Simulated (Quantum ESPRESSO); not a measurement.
# Simulated XPS, UPS and emission spectra of MnO2, part 5 of 28

What would valence photoemission of MnO2 look like, and what sets its shape?

Quantum ESPRESSO 7.5; DFT, PBE, plane waves, ultrasoft GBRV pseudopotentials, scalar-relativistic (the session's first sound run).

So far, absolute magnetization (μB): step 2 (the base run: self-consistent run) 6.19.

## 5. The base run: bands (continued)

The electronic bands at the labelled points (eV, zero at the Fermi level; # counts the bands kept):

```
    point  up #17  up #18  up #19  up #20  down #12  down #13  down #14  down #15
        Γ   -0.74   -0.23   -0.15    2.70     -0.40      0.14      0.45      0.58
  halfway   -0.89   -0.33    0.79    2.55     -0.66      0.45      0.81      0.82
        X   -0.72   -0.72    2.19    2.19     -1.25      0.82      0.82      1.16
  halfway   -0.29   -0.29    1.82    1.82     -1.72      0.57      0.57      0.87
        M   -0.06   -0.06    1.44    1.44     -1.99      0.18      0.18      0.59
  halfway   -0.60   -0.19    0.92    2.44     -0.92      0.21      0.58      0.87
        Γ   -0.74   -0.23   -0.15    2.70     -0.40      0.14      0.45      0.58
  halfway   -0.59   -0.43    0.59    1.88     -0.95      0.61      0.66      1.01
        Z   -0.19   -0.19    1.26    1.26     -2.44      1.11      1.11      1.42
  halfway   -0.14   -0.14    0.52    0.52     -2.37      0.93      0.93      1.12
        R   -0.08   -0.08    0.18    0.18     -1.61      0.30      0.30      1.13
  halfway   -0.30   -0.30    0.68    0.68     -1.55      0.59      0.59      1.14
        A   -0.78   -0.78    1.70    1.70     -1.52      1.09      1.09      1.16
  halfway   -0.50   -0.05    0.11    1.69     -1.79      0.54      1.12      1.14
        Z   -0.19   -0.19    1.26    1.26     -2.44      1.11      1.11      1.42
jump to X   -0.72   -0.72    2.19    2.19     -1.25      0.82      0.82      1.16
  halfway   -0.62   -0.62    0.94    0.94     -1.50      0.91      0.91      1.39
        R   -0.08   -0.08    0.18    0.18     -1.61      0.30      0.30      1.13
jump to M   -0.06   -0.06    1.44    1.44     -1.99      0.18      0.18      0.59
  halfway   -0.50   -0.50    1.82    1.82     -2.42      0.82      0.82      1.16
        A   -0.78   -0.78    1.70    1.70     -1.52      1.09      1.09      1.16
```

Of the bands kept, 1 crosses the Fermi level on this path, both spins counted.

## 6. With a Hubbard U: self-consistent run

This step: DFT, PBE+U, plane waves, ultrasoft GBRV pseudopotentials, scalar-relativistic (Quantum ESPRESSO 7.5).

Semilocal functionals spread d and f electrons too much; a Hubbard U localises them.

scf.in

```
&control
  calculation = 'scf'
  prefix = 'pes'
  outdir = './tmp'
  pseudo_dir = './pp'
  tprnfor = .true.
  tstress = .true.
/
&system
  ibrav = 0
  nat = 6
  ntyp = 2
  ecutwfc = 40.0
  ecutrho = 200.0
  occupations = 'smearing'
  nbnd = 45
  smearing = 'fd'
  degauss = 0.00147
  nspin = 2
  starting_magnetization(1) = 0.267
/
&electrons
  conv_thr = 3.6e-08
  mixing_beta = 0.3
  electron_maxstep = 120
/
ATOMIC_SPECIES
Mn 54.9380 mn_pbe_v1.5.uspp.F.UPF
O 15.9990 o_pbe_v1.2.uspp.F.UPF
CELL_PARAMETERS angstrom
 4.398300000 0.000000000 0.000000000
 0.000000000 4.398300000 0.000000000
 0.000000000 0.000000000 2.873000000
ATOMIC_POSITIONS crystal
Mn 0.500000000 0.500000000 0.500000000
Mn 0.000000000 0.000000000 0.000000000
O 0.805150000 0.194850000 0.500000000
O 0.694850000 0.694850000 0.000000000
O 0.194850000 0.805150000 0.500000000
O 0.305150000 0.305150000 0.000000000
K_POINTS automatic
6 6 8 0 0 0
HUBBARD (ortho-atomic)
U Mn-3d 3.9
```

Command:

```sh
$ OMP_NUM_THREADS=1 mpirun -n 4 pw.x -nk 4 -in scf.in > scf.out
```

The program printed:

```text
[banner, memory and clock lines left out]
Program PWSCF v.7.5 starts

          URL

     Message from routine setup:
     using ibrav=0 with symmetry is DISCOURAGED, use correct ibrav instead

     G-vector sticks info

     bravais-lattice index     =            0
     lattice parameter (alat)  =       8.3116  a.u.
     unit-cell volume          =     375.0610 (a.u.)^3
     number of atoms/cell      =            6
     number of atomic types    =            2
     number of electrons       =        54.00
     number of Kohn-Sham states=           45
     kinetic-energy cutoff     =      40.0000  Ry
     charge density cutoff     =     200.0000  Ry
     scf convergence threshold =      3.6E-08
     mixing beta               =       0.3000
     number of iterations used =            8  plain     mixing
     Exchange-correlation= SLA  PW   PBE  PBE
                           (   1   4   3   4   0   0   0)
     Hubbard projectors: ortho-atomic
     Hubbard parameters of DFT+U (Dudarev formulation) in eV:
     U(Mn-3d) =  3.9000

     Internal variables: lda_plus_u =T, lda_plus_u_kind = 0

     Internal variables: orbital_resolved =F, hub_pot_fix =F, apply_U = F

     celldm(1)=   8.311582  celldm(2)=   0.000000  celldm(3)=   0.000000
     celldm(4)=   0.000000  celldm(5)=   0.000000  celldm(6)=   0.000000

     crystal axes: (cart. coord. in units of alat)
               a(1) = (   1.000000   0.000000   0.000000 )
               a(2) = (   0.000000   1.000000   0.000000 )
               a(3) = (   0.000000   0.000000   0.653207 )

     reciprocal axes: (cart. coord. in units 2 pi/alat)
               b(1) = (  1.000000  0.000000  0.000000 )
               b(2) = (  0.000000  1.000000  0.000000 )
               b(3) = (  0.000000  0.000000  1.530908 )

     PseudoPot. # 1 for Mn read from file:
     ./pp/mn_pbe_v1.5.uspp.F.UPF
     Pseudo is Ultrasoft + core correction, Zval = 15.0
     Generated by new atomic code, or converted to UPF format
     Using radial grid of  859 points,  6 beta functions with:
                l(1) =   0
                l(2) =   0
                l(3) =   1
                l(4) =   1
                l(5) =   2
                l(6) =   2
     Q(r) pseudized with  8 coefficients,  rinner =    0.950   0.950   0.950
                                                       0.950   0.950

     PseudoPot. # 2 for O  read from file:
     ./pp/o_pbe_v1.2.uspp.F.UPF
     Pseudo is Ultrasoft + core correction, Zval =  6.0
     Generated by new atomic code, or converted to UPF format
     Using radial grid of  737 points,  5 beta functions with:
                l(1) =   0
                l(2) =   0
                l(3) =   1
                l(4) =   1
                l(5) =   2
     Q(r) pseudized with  8 coefficients,  rinner =    0.900   0.900   0.900
                                                       0.900   0.900

     atomic species   valence    mass     pseudopotential
     Mn               15.00    54.93800     Mn( 1.00)
     O                 6.00    15.99900     O ( 1.00)

     Starting magnetic structure
     atomic species   magnetization
     Mn              0.267
     O               0.000

     16 Sym. Ops., with inversion, found ( 8 have fractional translation)

   Cartesian axes

     site n.     atom                  positions (alat units)
         1        Mn     tau(   1) = (   0.5000000   0.5000000   0.3266035  )
         2        Mn     tau(   2) = (   0.0000000   0.0000000   0.0000000  )
         3        O      tau(   3) = (   0.8051500   0.1948500   0.3266035  )
         4        O      tau(   4) = (   0.6948500   0.6948500   0.0000000  )
         5        O      tau(   5) = (   0.1948500   0.8051500   0.3266035  )
         6        O      tau(   6) = (   0.3051500   0.3051500   0.0000000  )

     number of k points=    50  Fermi-Dirac smearing, width (Ry)=  0.0015
                       cart. coord. in units 2pi/alat
        k(    1) = (   0.0000000   0.0000000   0.0000000), wk =   0.0034722
        k(    2) = (   0.0000000   0.0000000   0.1913636), wk =   0.0069444
        k(    3) = (   0.0000000   0.0000000   0.3827271), wk =   0.0069444
        k(    4) = (   0.0000000   0.0000000   0.5740907), wk =   0.0069444
        k(    5) = (   0.0000000   0.0000000  -0.7654542), wk =   0.0034722
        k(    6) = (   0.0000000   0.1666667   0.0000000), wk =   0.0138889
        k(    7) = (   0.0000000   0.1666667   0.1913636), wk =   0.0277778
        k(    8) = (   0.0000000   0.1666667   0.3827271), wk =   0.0277778
        k(    9) = (   0.0000000   0.1666667   0.5740907), wk =   0.0277778
        k(   10) = (   0.0000000   0.1666667  -0.7654542), wk =   0.0138889
        k(   11) = (   0.0000000   0.3333333   0.0000000), wk =   0.0138889
        k(   12) = (   0.0000000   0.3333333   0.1913636), wk =   0.0277778
        k(   13) = (   0.0000000   0.3333333   0.3827271), wk =   0.0277778
        k(   14) = (   0.0000000   0.3333333   0.5740907), wk =   0.0277778
        k(   15) = (   0.0000000   0.3333333  -0.7654542), wk =   0.0138889
        k(   16) = (   0.0000000  -0.5000000   0.0000000), wk =   0.0069444
[...]
k(   43) = (   0.3333333  -0.5000000   0.3827271), wk =   0.0277778
        k(   44) = (   0.3333333  -0.5000000   0.5740907), wk =   0.0277778
        k(   45) = (   0.3333333  -0.5000000  -0.7654542), wk =   0.0138889
        k(   46) = (  -0.5000000  -0.5000000   0.0000000), wk =   0.0034722
        k(   47) = (  -0.5000000  -0.5000000   0.1913636), wk =   0.0069444
        k(   48) = (  -0.5000000  -0.5000000   0.3827271), wk =   0.0069444
        k(   49) = (  -0.5000000  -0.5000000   0.5740907), wk =   0.0069444
        k(   50) = (  -0.5000000  -0.5000000  -0.7654542), wk =   0.0034722

     Dense  grid:    17973 G-vectors     FFT dimensions: (  40,  40,  30)

     Smooth grid:    12801 G-vectors     FFT dimensions: (  36,  36,  24)

     Check: negative core charge=   -0.000050
     Generating pointlists ...
     new r_m :   0.1763 (alat units)  1.4651 (a.u.) for type    1
     new r_m :   0.1763 (alat units)  1.4651 (a.u.) for type    2

     Initial potential from superposition of free atoms

     starting charge      52.9998, renormalised to      54.0000

     STARTING HUBBARD OCCUPATIONS:

     =================== HUBBARD OCCUPATIONS ===================
     ------------------------ ATOM    1 ------------------------
     Tr[ns(  1)] (up, down, total) =   5.00000  0.00000  5.00000
     Atomic magnetic moment for atom   1 =   5.00000
     SPIN  1
     eigenvalues:
[...]
iteration #  5     ecut=    40.00 Ry     beta= 0.30
     Davidson diagonalization with overlap
     ethr =  3.13E-04,  avg # of iterations =  1.4

     negative rho (up, down):  0.000E+00 7.100E-04

     total energy              =    -551.37316471 Ry
     estimated scf accuracy    <       0.04191212 Ry

     total magnetization       =     6.07 Bohr mag/cell
     absolute magnetization    =     6.99 Bohr mag/cell

     iteration #  6     ecut=    40.00 Ry     beta= 0.30
     Davidson diagonalization with overlap
     ethr =  7.76E-05,  avg # of iterations =  1.3

     negative rho (up, down):  0.000E+00 6.807E-04

     total energy              =    -551.37391329 Ry
     estimated scf accuracy    <       0.00575977 Ry

     total magnetization       =     6.05 Bohr mag/cell
     absolute magnetization    =     6.95 Bohr mag/cell

     iteration #  7     ecut=    40.00 Ry     beta= 0.30
     Davidson diagonalization with overlap
     ethr =  1.07E-05,  avg # of iterations =  2.4

     negative rho (up, down):  0.000E+00 6.387E-04

     total energy              =    -551.37464654 Ry
     estimated scf accuracy    <       0.00009295 Ry

     total magnetization       =     6.03 Bohr mag/cell
     absolute magnetization    =     6.92 Bohr mag/cell

     iteration #  8     ecut=    40.00 Ry     beta= 0.30
     Davidson diagonalization with overlap
     ethr =  1.72E-07,  avg # of iterations =  2.7

     negative rho (up, down):  0.000E+00 6.246E-04

     total energy              =    -551.37468998 Ry
     estimated scf accuracy    <       0.00016611 Ry

     total magnetization       =     6.02 Bohr mag/cell
     absolute magnetization    =     6.90 Bohr mag/cell

     iteration #  9     ecut=    40.00 Ry     beta= 0.30
     Davidson diagonalization with overlap
     ethr =  1.72E-07,  avg # of iterations =  1.0

     negative rho (up, down):  0.000E+00 6.104E-04

     total energy              =    -551.37467924 Ry
     estimated scf accuracy    <       0.00014709 Ry

     total magnetization       =     6.02 Bohr mag/cell
     absolute magnetization    =     6.89 Bohr mag/cell

     iteration # 10     ecut=    40.00 Ry     beta= 0.30
     Davidson diagonalization with overlap
     ethr =  1.72E-07,  avg # of iterations =  1.0

     negative rho (up, down):  0.000E+00 6.005E-04

     total energy              =    -551.37469518 Ry
     estimated scf accuracy    <       0.00000659 Ry

     total magnetization       =     6.03 Bohr mag/cell
     absolute magnetization    =     6.88 Bohr mag/cell

     iteration # 11     ecut=    40.00 Ry     beta= 0.30
     Davidson diagonalization with overlap
     ethr =  1.22E-08,  avg # of iterations =  1.8

     negative rho (up, down):  0.000E+00 6.015E-04

     total energy              =    -551.37470020 Ry
     estimated scf accuracy    <       0.00000070 Ry

     total magnetization       =     6.03 Bohr mag/cell
     absolute magnetization    =     6.87 Bohr mag/cell

     iteration # 12     ecut=    40.00 Ry     beta= 0.30
     Davidson diagonalization with overlap
     ethr =  1.29E-09,  avg # of iterations =  1.5

     negative rho (up, down):  0.000E+00 5.993E-04

     total energy              =    -551.37470079 Ry
     estimated scf accuracy    <       0.00000019 Ry

     total magnetization       =     6.03 Bohr mag/cell
     absolute magnetization    =     6.87 Bohr mag/cell

     iteration # 13     ecut=    40.00 Ry     beta= 0.30
     Davidson diagonalization with overlap
     ethr =  3.53E-10,  avg # of iterations =  2.0

     negative rho (up, down):  0.000E+00 5.991E-04

     total energy              =    -551.37470141 Ry
     estimated scf accuracy    <       0.00000019 Ry

     total magnetization       =     6.03 Bohr mag/cell
     absolute magnetization    =     6.87 Bohr mag/cell

     iteration # 14     ecut=    40.00 Ry     beta= 0.30
     Davidson diagonalization with overlap
     ethr =  3.53E-10,  avg # of iterations =  1.0

     negative rho (up, down):  0.000E+00 5.986E-04

     Magnetic moment per site  (integrated on atomic sphere of radius R)
     atom   1 (R=0.176)  charge= 11.6181  magn=  2.6925
     atom   2 (R=0.176)  charge= 11.6181  magn=  2.6925
     atom   3 (R=0.176)  charge=  5.2397  magn= -0.0577
     atom   4 (R=0.176)  charge=  5.2397  magn= -0.0577
     atom   5 (R=0.176)  charge=  5.2397  magn= -0.0577
     atom   6 (R=0.176)  charge=  5.2397  magn= -0.0577

     End of self-consistent calculation

     =================== HUBBARD OCCUPATIONS ===================
     ------------------------ ATOM    1 ------------------------
     Tr[ns(  1)] (up, down, total) =   4.04584  0.95083  4.99667
     Atomic magnetic moment for atom   1 =   3.09501
     SPIN  1
     eigenvalues:
[...]
eigenvectors (columns):
[...]
occupation matrix ns (before diag.):
[...]
SPIN  2
     eigenvalues:
[...]
eigenvectors (columns):
[...]
occupation matrix ns (before diag.):
[...]
------------------------ ATOM    2 ------------------------
     Tr[ns(  2)] (up, down, total) =   4.04584  0.95083  4.99667
     Atomic magnetic moment for atom   2 =   3.09501
     SPIN  1
     eigenvalues:
[...]
eigenvectors (columns):
[...]
occupation matrix ns (before diag.):
[...]
SPIN  2
     eigenvalues:
[...]
eigenvectors (columns):
[...]
-0.000 -0.707  0.000 -0.000 -0.707
       0.000  0.000  1.000 -0.000 -0.000
       0.541  0.000  0.000  0.841 -0.000
     occupation matrix ns (before diag.):
       0.139 -0.000 -0.000  0.000 -0.097
      -0.000  0.224 -0.098  0.000  0.000
      -0.000 -0.098  0.224  0.000  0.000
       0.000  0.000  0.000  0.135 -0.000
      -0.097  0.000  0.000 -0.000  0.228

     Number of occupied Hubbard levels =    9.9933

     Number of k-points >= 100: set verbosity='high' to print the bands.

     the Fermi energy is    10.4683 ev

!    total energy              =    -551.37470170 Ry
     estimated scf accuracy    <       0.00000001 Ry
     smearing contrib. (-TS)   =      -0.00004447 Ry
     internal energy E=F+TS    =    -551.37465723 Ry

     The total energy is F=E-TS. E is the sum of the following terms:
     one-electron contribution =    -262.16459955 Ry
     hartree contribution      =     158.60106307 Ry
     xc contribution           =     -82.29505478 Ry
     ewald contribution        =    -365.87303251 Ry
     Hubbard energy            =       0.35696653 Ry

     total magnetization       =     6.03 Bohr mag/cell
     absolute magnetization    =     6.87 Bohr mag/cell

     convergence has been achieved in  14 iterations

     negative rho (up, down):  0.000E+00 5.986E-04

     Forces acting on atoms (cartesian axes, Ry/au):

     atom    1 type  1   force =     0.00000000    0.00000000    0.00000000
     atom    2 type  1   force =     0.00000000    0.00000000    0.00000000
     atom    3 type  2   force =    -0.00271388    0.00271388    0.00000000
     atom    4 type  2   force =     0.00271388    0.00271388   -0.00000000
     atom    5 type  2   force =     0.00271388   -0.00271388    0.00000000
     atom    6 type  2   force =    -0.00271388   -0.00271388   -0.00000000

     Total force =     0.007676     Total SCF correction =     0.000029

     Computing stress (Cartesian axis) and pressure

     negative rho (up, down):  0.000E+00 5.986E-04
          total   stress  (Ry/bohr**3)                   (kbar)     P=      121.96
   0.00071855   0.00000000   0.00000000          105.70        0.00        0.00
   0.00000000   0.00071855   0.00000000            0.00      105.70        0.00
   0.00000000   0.00000000   0.00105011            0.00        0.00      154.48

     XML data file, charge density, pseudopotentials, collected wavefunctions

                                        0.00s GPU  (    1062 calls)

     Hubbard U routines
```

Wall time 45 s (4 MPI ranks of Arm Neoverse V2, shared host); 3 min of CPU time.

This step gave:

- free energy: -7501.8350 eV
- Fermi energy: 10.47 eV
- pressure: 12.20 GPa
- absolute magnetization: 6.87 μB
- magnetization: 6.03 μB
- site moments: 2.692, 2.692, -0.0577, -0.0577, -0.0577, -0.0577 μB

Between step 2 and this run (PBE+U ultrasoft GBRV) the value for the absolute magnetization moves from 6.19 μB to 6.87 μB (+11 %).

(Part 5 of 28 ends here.)

[Logs are printed without paths, hosts, clocks, repeated set-up lines and the standing remarks that a program may print on its own settings, such as how far it seeks lower states.]

[Hosts, paths, dates, database ids (printed as entryN), source tags and the programs' standing remarks are cut or masked in the printed files.]

[Maps of the electrostatic potential energy from the unnamed code leave out the sawtooth potential of an applied field or a dipole correction, so their vacuum need not be flat; work functions include it.]

[Peak lists hold at most the 14 tallest peaks of each spectrum; further lines can be left out.]
